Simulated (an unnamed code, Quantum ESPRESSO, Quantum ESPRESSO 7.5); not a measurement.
**Thickness dependence of 1T-CaF2**

What does each added layer of 1T-CaF2 bring in screening, and what does it do to the gap?

Method: plane-wave DFT, LDA, GBRV ultrasoft pseudopotentials (geometry by the unnamed code with PAW datasets; geometry under PBE and PBE-D3(BJ)), in Quantum ESPRESSO 7.5.

## 1. The structure

The cell holds 3 atoms: 2 F and 1 Ca. Cell: a = 3.580 Å, b = 3.580 Å, c = 18.838 Å, α = 90.0°, β = 90.0°, γ = 120.0°. It derives from CaF2. Vacuum lies along c.

This sheet is a model structure: its symmetry is held, and its stability is not tested here.

## 2. Relaxation with the unnamed code, 1 layer

The geometry comes first, from a plane-wave PAW code, so that the later runs on this slab share one structure.

The input, input.yaml:

```yaml
crystal:
  lattice:
    - [3.58, 0.0, 0.0]
    - [-1.79, 3.1003709455, 0.0]
    - [0.0, 0.0, 18.8379452295]
  atoms:
    - { symbol: F, position: [0.6666666667, 0.3333333333, 0.4512169399] }
    - { symbol: Ca, position: [0.0, 0.0, 0.5] }
    - { symbol: F, position: [0.3333333333, 0.6666666667, 0.5487830601] }
kpoints:
  mp_grid: { grid: [12, 12, 1] }
hamiltonian:
  xc: pbe
scf:
  occupations: { method: fermi_dirac, width: 0.05 }
  convergence: { dr2_threshold: 1.0e-08 }
efield:
  axis: 3
  dipole_correction: true
  ramp_position: 0.97
  ramp_width: 0.04
relax:
  f_tol: 0.01
  cell: { fix: [c, alpha, beta] }
output:
  write_potential: true
  write_density: true
  volumetric_format: npy
```

Command:

```
$ dft run input.yaml --threads 4 --pin off --max-ram 8192MiB --backend cpu --events-out ev --progress --plain --runs-dir out
```

Numbers of over 12 decimals in the logs are rounded to 6 here.

The program printed:

```text
Warning: relax.cell: scf.convergence.dr2_threshold = 1e-8 eV is looser than the 3e-10 eV advised for a relaxation that steers and ends on the stress (1e-10 eV for each atom of the cell: 3). What an SCF threshold leaves in a stress goes as its square root, and in the free energy as the threshold itself, and one threshold admits the most on a small cell: [figures from the program's tests cut] Set scf.convergence.dr2_threshold to 3e-10 eV or tighter. The threshold is an SCF's pass mark: one that does not reach it within its budget of iterations ends unconverged, or closes short of it on a stop that the run arms, and scf.convergence.dr2_threshold's page says what that costs each kind of run
Engine: dft, aarch64-unknown-linux-gnu
Pseudopotentials: kind: paw
Pseudopotential: F, paw, valence charge 7, recommended cutoff 420 eV (normal), F.paw
Pseudopotential: Ca, paw, valence charge 10, recommended cutoff 420 eV (normal), Ca.paw
Functional definition: PBE
  parameter kappa = 0.804
  parameter beta = 0.066725
  exchange = pbe_x(kappa = kappa, mu = beta*pi^2/3)
  correlation = pbe_c(beta = beta)
Crystal: 3 atoms, lattice volume = 209.089 Å³
Basis set: ecut = 420 eV, 4041 PW (Γ), exchange–correlation on 48×48×256 points (8 copies of the dense FFT grid, shifted against one another)
Bands: 16, of which v1, the nominal top of the filled ones, is band 12 counted from 1 (11 counted from 0)
Symmetry: 6 space group operations
k-points: 19 of 144 (time reversal used)
Non-local potential: F, projectors of the file, l = 0: 2, l = 1: 2, l = 2: 1
Non-local potential: Ca, projectors of the file, l = 0: 3, l = 1: 2, l = 2: 2
PAW form: soft (Blöchl's): semilocal exchange-correlation on the pseudo side does not see the compensation charge
PAW one-centre angular grid: F, 110 points (default); XC on 64 Gauss nodes
PAW one-centre angular grid: Ca, 110 points (default); XC on 64 Gauss nodes
Initial density: superposition of atomic densities (neutral atoms: chi_scale 0, normalization atom), corrected by the library's trained network
Initial wavefunctions: pseudopotential atomic-orbital guess
Functional: x = pbe(κ = 0.804, μ = 0.219515), c = pbe(β = 0.066725)
SCF iter   1: F=—  HF=-3439.386438 eV  |F-HF|=—  |Δ(HF+E_count)|=         —  Δρ=7.26e-4  dr2=3.30e-3  ethr=1.77e-3  p=0.000 e·Å  D=3.53e-5 V/Å  ΔV_dip=-0.00 eV  dr2_dipole=8.79e-9  V_vac-E_F(+/−)=4.78/4.79 eV  ⟨swp⟩=10.1  Hψ=2353  notcnv=0
efield: sawtooth ramp at fractional position 0.9700 (set: `efield.ramp_position`, or a place that a band, a saddle search or an elastic batch's reference lends), width 0.0400; the density the first Hamiltonian is built on has a dipole p = 0.000 e·Å; the dipole correction subtracts the counter field D = 3.53e-5 V/Å, which shifts the + side's vacuum level by -0.00 eV against the − side's; the planar-averaged density in the ramp window peaks in size at 4.1e-6 e/Å³
preconditioner: auto → none  [insulator: Δε(μ)=7.152 eV  Ē_g=17.756 eV  σ=0.050 eV  W_gap=1.00  n_scr=10 (ndim 8)  ℏωp=12.0 eV  f_vac=0.767  D(μ)=0.00/eV (n_scr^D=0)  ε∞_Penn≈1.5]
SCF iter   2: F=—  HF=-3439.387067 eV  |F-HF|=—  |Δ(HF+E_count)|=   6.29e-4  Δρ=8.27e-4  dr2=1.21e-3  ethr=1.38e-5  p=-0.000 e·Å  D=-2.64e-5 V/Å  ΔV_dip=0.00 eV  dr2_dipole=3.24e-9  V_vac-E_F(+/−)=4.92/4.92 eV  ⟨swp⟩=2.2  Hψ=691  notcnv=0
SCF iter   3: F=—  HF=-3439.387100 eV  |F-HF|=—  |Δ(HF+E_count)|=   3.30e-5  Δρ=3.43e-4  dr2=2.02e-4  ethr=5.03e-6  p=0.000 e·Å  D=5.61e-6 V/Å  ΔV_dip=-0.00 eV  dr2_dipole=1.03e-10  V_vac-E_F(+/−)=4.99/4.99 eV  ⟨swp⟩=2.2  Hψ=532  notcnv=0
SCF iter   4: F=—  HF=-3439.387269 eV  |F-HF|=—  |Δ(HF+E_count)|=   1.68e-4  Δρ=1.52e-4  dr2=4.83e-5  ethr=8.44e-7  p=0.000 e·Å  D=9.34e-6 V/Å  ΔV_dip=-0.00 eV  dr2_dipole=1.92e-10  V_vac-E_F(+/−)=5.02/5.02 eV  ⟨swp⟩=2.2  Hψ=464  notcnv=0
SCF iter   5: F=—  HF=-3439.387321 eV  |F-HF|=—  |Δ(HF+E_count)|=   5.29e-5  Δρ=4.78e-5  dr2=4.16e-6  ethr=2.01e-7  p=0.000 e·Å  D=2.50e-7 V/Å  ΔV_dip=-0.00 eV  dr2_dipole=6.80e-12  V_vac-E_F(+/−)=5.05/5.05 eV  ⟨swp⟩=2.0  Hψ=474  notcnv=0
SCF iter   6: F=—  HF=-3439.387311 eV  |F-HF|=—  |Δ(HF+E_count)|=   1.04e-5  Δρ=4.49e-6  dr2=4.42e-8  ethr=1.73e-8  p=-0.000 e·Å  D=-8.03e-7 V/Å  ΔV_dip=0.00 eV  dr2_dipole=1.31e-11  V_vac-E_F(+/−)=5.06/5.06 eV  ⟨swp⟩=2.1  Hψ=549  notcnv=0
SCF iter   7: F=—  HF=-3439.387311 eV  |F-HF|=—  |Δ(HF+E_count)|=   3.20e-7  Δρ=4.20e-6  dr2=2.51e-8  ethr=4.17e-11  p=0.000 e·Å  D=3.49e-6 V/Å  ΔV_dip=-0.00 eV  dr2_dipole=1.67e-10  V_vac-E_F(+/−)=5.07/5.07 eV  ⟨swp⟩=9.6  Hψ=1991  notcnv=0
SCF iter   8: F=-3439.387311 eV  HF=-3439.387311 eV  |F-HF|=1.15e-9  |Δ(HF+E_count)|=   6.09e-9  Δρ=1.11e-6  dr2=1.30e-9  ethr=4.17e-11  p=-0.000 e·Å  D=-2.19e-6 V/Å  ΔV_dip=0.00 eV  dr2_dipole=1.16e-11  V_vac-E_F(+/−)=5.07/5.07 eV  ⟨swp⟩=6.2  Hψ=1871  notcnv=0
SCF 1 converged in 8 iterations: F = -3439.387311 eV  dr2 = 1.30e-9
  greatest PAW one-centre occupation: 0.995 electrons in one spin orbital (limit 2), on the Ca atom at site 1 (counted from 0), in its partial waves of l = 0
relax step   1: F+E_penalty+E_count = -3439.38731125 eV  Δ(F+E_penalty+E_count) = +0.000e0 eV  max|allowed force component| = 3.165e-1 eV/Å  Δτ_max = 0.0000 Å  P = +0.637 GPa  Ω = 209.089 Å³  fix = [c, alpha, beta]  reactions: c +0.442 GPa  (8 SCF iters, accepted)
Crystal: 3 atoms, lattice volume = 209.930 Å³
Initial density: handed on by an earlier stage of this run
Initial wavefunctions: those handed on with the density
iter 1 solved again at ethr=8.92e-5 eV; its pass at ethr=3.10e-3 eV (dr2=2.14e-2 eV) is discarded
SCF iter   1: F=—  HF=-3439.414561 eV  |F-HF|=—  |Δ(HF+E_count)|=         —  Δρ=2.32e-3  dr2=2.15e-2  ethr=8.92e-5  p=0.000 e·Å  D=2.45e-8 V/Å  ΔV_dip=-0.00 eV  dr2_dipole=1.24e-11  V_vac-E_F(+/−)=5.03/5.03 eV  ⟨swp⟩=1.1  Hψ=1965  notcnv=0
efield: sawtooth ramp at fractional position 0.9700 (set: `efield.ramp_position`, or a place that a band, a saddle search or an elastic batch's reference lends), width 0.0400; the density the first Hamiltonian is built on has a dipole p = 0.000 e·Å; the dipole correction subtracts the counter field D = 2.45e-8 V/Å, which shifts the + side's vacuum level by -0.00 eV against the − side's; the planar-averaged density in the ramp window peaks in size at 7.2e-7 e/Å³
preconditioner: auto → none  [insulator: Δε(μ)=7.055 eV  Ē_g=17.663 eV  σ=0.050 eV  W_gap=1.00  n_scr=10 (ndim 8)  ℏωp=12.0 eV  f_vac=0.763  D(μ)=0.00/eV (n_scr^D=0)  ε∞_Penn≈1.5]
[...]
SCF iter   5: F=—  HF=-3439.404513 eV  |F-HF|=—  |Δ(HF+E_count)|=   1.91e-5  Δρ=1.91e-6  dr2=2.87e-9  ethr=4.17e-11  p=0.000 e·Å  D=1.41e-7 V/Å  ΔV_dip=-0.00 eV  dr2_dipole=1.72e-13  V_vac-E_F(+/−)=5.18/5.18 eV  ⟨swp⟩=6.9  Hψ=2124  notcnv=0
SCF iter   6: F=-3439.404513 eV  HF=-3439.404513 eV  |F-HF|=3.84e-10  |Δ(HF+E_count)|=   5.52e-9  Δρ=5.62e-7  dr2=2.11e-10  ethr=1.20e-11  p=0.000 e·Å  D=5.11e-7 V/Å  ΔV_dip=-0.00 eV  dr2_dipole=2.16e-13  V_vac-E_F(+/−)=5.18/5.18 eV  ⟨swp⟩=5.0  Hψ=1713  notcnv=0
SCF 3 converged in 6 iterations: F = -3439.404513 eV  dr2 = 2.11e-10
relax step   3: F+E_penalty+E_count = -3439.40451308 eV  Δ(F+E_penalty+E_count) = -3.170e-4 eV  max|allowed force component| = 1.380e-3 eV/Å  Δτ_max = 0.0094 Å  P = +0.042 GPa  Ω = 211.426 Å³  energy of the carried Pulay correction = -1.634e-3 eV  fix = [c, alpha, beta]  reactions: c -0.017 GPa  (6 SCF iters, accepted)
[...]
relax step   4: F+E_penalty+E_count = -3439.40412897 eV  Δ(F+E_penalty+E_count) = +3.841e-4 eV  max|allowed force component| = 3.762e-4 eV/Å  Δτ_max = 0.0037 Å  P = -0.005 GPa  Ω = 212.252 Å³  energy of the carried Pulay correction = -2.207e-3 eV  fix = [c, alpha, beta]  reactions: c -0.018 GPa  (5 SCF iters, accepted)
Basis set: ecut = 420 eV, 4107 PW (Γ), exchange–correlation on 50×50×256 points (8 copies of the dense FFT grid, shifted against one another)
Initial wavefunctions: pseudopotential atomic-orbital guess (no wavefunctions were taken with the density)
iter 1 solved again at ethr=1.93e-6 eV; its pass at ethr=3.10e-3 eV (dr2=4.62e-4 eV) is discarded
SCF iter   1: F=—  HF=-3439.406440 eV  |F-HF|=—  |Δ(HF+E_count)|=         —  Δρ=7.73e-5  dr2=1.81e-6  ethr=1.93e-6  p=0.000 e·Å  D=6.02e-8 V/Å  ΔV_dip=-0.00 eV  dr2_dipole=1.19e-14  V_vac-E_F(+/−)=5.17/5.17 eV  ⟨swp⟩=3.4  Hψ=3159  notcnv=0
efield: sawtooth ramp at fractional position 0.9700 (set: `efield.ramp_position`, or a place that a band, a saddle search or an elastic batch's reference lends), width 0.0400; the density the first Hamiltonian is built on has a dipole p = 0.000 e·Å; the dipole correction subtracts the counter field D = 6.02e-8 V/Å, which shifts the + side's vacuum level by -0.00 eV against the − side's; the planar-averaged density in the ramp window peaks in size at 3.1e-7 e/Å³
eigensolver tolerance schedule: the retry pair's looser diagonalisation over-reported the residual by 254.48 of it (diagonalisation noise at 0.19 of the residual, at the tolerance the schedule requests for it); recorded, not acted on — ethr = c·dr2/N_el stays at c = 1.0e-1
preconditioner: auto → none  [insulator: Δε(μ)=7.088 eV  Ē_g=17.665 eV  σ=0.050 eV  W_gap=1.00  n_scr=10 (ndim 8)  ℏωp=12.0 eV  f_vac=0.763  D(μ)=0.00/eV (n_scr^D=0)  ε∞_Penn≈1.5]
SCF iter   2: F=—  HF=-3439.406498 eV  |F-HF|=—  |Δ(HF+E_count)|=   5.73e-5  Δρ=3.37e-5  dr2=7.24e-7  ethr=7.54e-9  p=0.000 e·Å  D=1.31e-7 V/Å  ΔV_dip=-0.00 eV  dr2_dipole=7.25e-15  V_vac-E_F(+/−)=5.17/5.17 eV  ⟨swp⟩=2.2  Hψ=529  notcnv=0
SCF iter   3: F=—  HF=-3439.406530 eV  |F-HF|=—  |Δ(HF+E_count)|=   3.26e-5  Δρ=1.94e-5  dr2=1.70e-7  ethr=3.02e-9  p=0.000 e·Å  D=7.28e-8 V/Å  ΔV_dip=-0.00 eV  dr2_dipole=4.97e-15  V_vac-E_F(+/−)=5.17/5.17 eV  ⟨swp⟩=2.0  Hψ=418  notcnv=0
SCF iter   4: F=-3439.406547 eV  HF=-3439.406547 eV  |F-HF|=5.13e-7  |Δ(HF+E_count)|=   1.66e-5  Δρ=1.53e-6  dr2=1.19e-9  ethr=4.17e-11  p=-0.000 e·Å  D=-1.48e-9 V/Å  ΔV_dip=0.00 eV  dr2_dipole=1.82e-14  V_vac-E_F(+/−)=5.17/5.17 eV  ⟨swp⟩=11.6  Hψ=2601  notcnv=0
SCF 5 converged in 4 iterations: F = -3439.406547 eV  dr2 = 1.19e-9
relax step   5: F+E_penalty+E_count = -3439.40654728 eV  Δ(F+E_penalty+E_count) = -2.418e-3 eV  max|allowed force component| = 4.857e-4 eV/Å  Δτ_max = 0.0000 Å  P = +0.020 GPa  Ω = 212.252 Å³  fix = [c, alpha, beta]  reactions: c +0.000 GPa  stress off target by 2.93e-2 GPa on what of the cell is left free  SCF on the basis re-selected at this cell (its energy is not comparable with the rows above)  (4 SCF iters)
basis re-selected at this cell: Δ(F+E_penalty+E_count) = -2.418e-3 eV, ΔP = +0.025 GPa vs the last step (what re-selecting the basis moved, of the pressure what is left beyond the Pulay correction that the steps carried, after the strain that the cell walked since its last selection, with what the two solves' SCF thresholds leave and, on support functions, any second-order correction that the steps lacked; it is no measure of the basis error at this ecutwfc). The dense FFT grid was sized anew with the basis: this SCF ran on 25×25×128 points, the steps before it on 24×24×128, so part of this shift can come from that change (see relax.cell in the input reference). [rest of the remark cut]
WARN: The output density's exchange-correlation potential varies sharply where the density is thin. Do not read a vacuum level from v_tot or v_xc, or from such a field of the output density. On a cell that repeats whose density bears no net charge and no dipole along the vacuum's axis use v_es (v_loc + v_h of the components); under efield.dipole_correction with no amplitude use v_es + v_field, which holds any externa [...]
SCF converged after 4 iterations
Free energy (F): -3439.406547 eV
Harris-Foulkes:  -3439.406547 eV  (|F-HF|=5.13e-7)
Internal energy: -3439.406547 eV  (E = F + TS)
E sigma→0 (E₀):  -3439.406547 eV
Fermi energy:    -2.875806 eV
Dipole field:    D = 0.000000 V/Å  (p = 0.000000 e·Å, saw-weighted, corrected)
Work function:   Φ+ = 5.1689 eV   Φ− = 5.1690 eV
Levels:          The Fermi level and band energies are counted from a zero that moves with the ramp; work functions are not
--- Per-component energies (eV) ---
  E_band       = -414.397141
  E_kinetic    = 692.765994
  E_local      = -12202.371985  (includes V_loc(G=0)·N_el)
  E_nonlocal   = 210.053581
  E_hartree    = 5729.824038
  E_xc         = -298.535689
  E_vxc        = -377.882353  (∫ρ·V_xc dr)
  E_paw        = -1259.383326  (= ΣΔE_a)
  E_vpaw       = -196.615363  (= ΣTr[D̂ρ^β])
  E_aug_tail   = 0.004116  (compensation charges beyond the density's cutoff)
  E_efield     = 0.000000  (sawtooth field / dipole correction)
  E_vefield    = -0.000001  (∫n·V_field dr)
  E_ewald      = 3688.236725
  E_smearing   = -0.000000  (= −TS)
  E_closure    = -0.000000  (closes the sum)
  Σ components = -3439.406547   (vs F -3439.406547, Δ=0.00e0)
--- Forces (eV/Å), atoms counted from 1 ---
  atom   1  F     -0.00000000    -0.00000000    -0.00048578
  atom   2  Ca     0.00000000    -0.00000000     0.00000242
  atom   3  F      0.00000000     0.00000000     0.00048320
  max |Σ_I F_I| component: 1.65e-7 eV/Å
--- Stress (GPa, compression-positive) ---
        0.029271       0.000000       0.000000
        0.000000       0.029271      -0.000000
        0.000000      -0.000000       0.000214
  P = ⅓ Tr σ = 0.0196 GPa (0.196 kbar)
--- Band table (eV; the first three rows and the last of 19) ---
  k-point 0: bands = [... 8 lower, -7.6536, -6.6921, -6.6829, -6.6829, 0.5759, 1.6217, 2.3734, 2.8761]
  k-point 1: bands = [... 8 lower, -7.6432, -6.7409, -6.7038, -6.6607, 0.7133, 1.6974, 2.4816, 2.7971]
  k-point 2: bands = [... 8 lower, -7.6320, -6.8632, -6.7626, -6.5916, 1.0872, 1.9097, 2.6754, 2.7994]
  k-point 18: bands = [... 8 lower, -7.5781, -6.8115, -6.7719, -6.7719, 2.4700, 2.7529, 2.7529, 4.2302]
--- Relaxed structure (4 steps of the walk, 4 accepted, 1 SCFs on fresh bases) ---
  F+E_penalty+E_count = -3439.40654728 eV   max|allowed force component| = 4.857e-4 eV/Å   (the final SCF, on the basis selected at the relaxed cell)
  cell:  # Å, volume = 212.2522 Å³
    - [3.606982, 1.9970726425107273e-18, 0]
    - [-1.803491, 3.123738, 0]
    - [0, 0, 18.8379452295]
  atoms:
    - { symbol: F, position: [0.666667, 0.333333, 0.449188] }
    - { symbol: Ca, position: [0, 0, 0.500000] }
    - { symbol: F, position: [0.333333, 0.666667, 0.550812] }
```

Elapsed: 7 s, on 4 threads of Arm Neoverse V1, shared host; peak memory 0.46 GiB; 26 s of CPU time.

Step by step:

| step | energy less that of the first step (eV) | largest force component (eV/Å) | pressure (GPa) | volume (Å³) |
| --- | --- | --- | --- | --- |
| 1 | 0.0000 | 0.3165 | 0.64 | 209.09 |
| 2 | -0.0169 | 0.0201 | 0.11 | 209.93 |
| 3 | -0.0172 | 0.0014 | 0.04 | 211.43 |
| 4 | -0.0168 | 0.0004 | -0.01 | 212.25 |
| 5* | -0.0192 | 0.0005 | 0.02 | 212.25 |

Relaxation steps marked * repeat the geometry before them on a plane-wave basis chosen anew for their cell, so energy and pressure can jump there.

Forces are held to the 6 operations that the run works with; a distortion that breaks them can't arise in this run.

| cell as run | before | after | change |
| --- | --- | --- | --- |
| a (Å) | 3.580 | 3.607 | +0.8 % |
| b (Å) | 3.580 | 3.607 | +0.8 % |

The atoms that moved most (Å, along periodic axes as changes of fractional coordinates times the final cell, across vacuum about the mean position):

| atom | dx | dy | dz | length |
| --- | --- | --- | --- | --- |
| F3 | 0.000 | 0.000 | 0.038 | 0.038 |
| F1 | 0.000 | 0.000 | -0.038 | 0.038 |

Final coordinates:

```cif
data_structure
_symmetry_space_group_name_H-M 'P 1'
_symmetry_Int_Tables_number 1
_cell_length_a 3.6070
_cell_length_b 3.6070
_cell_length_c 18.8379
_cell_angle_alpha 90.000
_cell_angle_beta 90.000
_cell_angle_gamma 120.000
_cell_volume 212.25
loop_
_atom_site_label
_atom_site_type_symbol
_atom_site_fract_x
_atom_site_fract_y
_atom_site_fract_z
_atom_site_occupancy
F1 F 0.66667 0.33333 0.44919 1
Ca2 Ca 0.00000 0.00000 0.50000 1
F3 F 0.33333 0.66667 0.55081 1
```

Numbers from this step:

```
free energy                                                      : -3439.4065 eV
Fermi energy                                                     : -2.876 eV
gap by band count                                                : 7.087 eV
symmetry operations                                              : 6
dipole along the normal                                          : 2.05e-7 e·Å
vacuum level at the upper face over a Fermi level inside the gap : 5.169 eV
vacuum level at the lower face over a Fermi level inside the gap : 5.169 eV
```

(Continued in part 2 of 7.)

[Logs are printed without paths, hosts, clocks, repeated set-up lines and the standing remarks that a program may print on its own settings, such as how far it seeks lower states.]

[Hosts, paths, dates, database ids (printed as entryN), source tags and the programs' standing remarks are cut or masked in the printed files.]

[Maps of the electrostatic potential energy from the unnamed code leave out the sawtooth potential of an applied field or a dipole correction, so their vacuum need not be flat; planar profiles and work functions include it.]
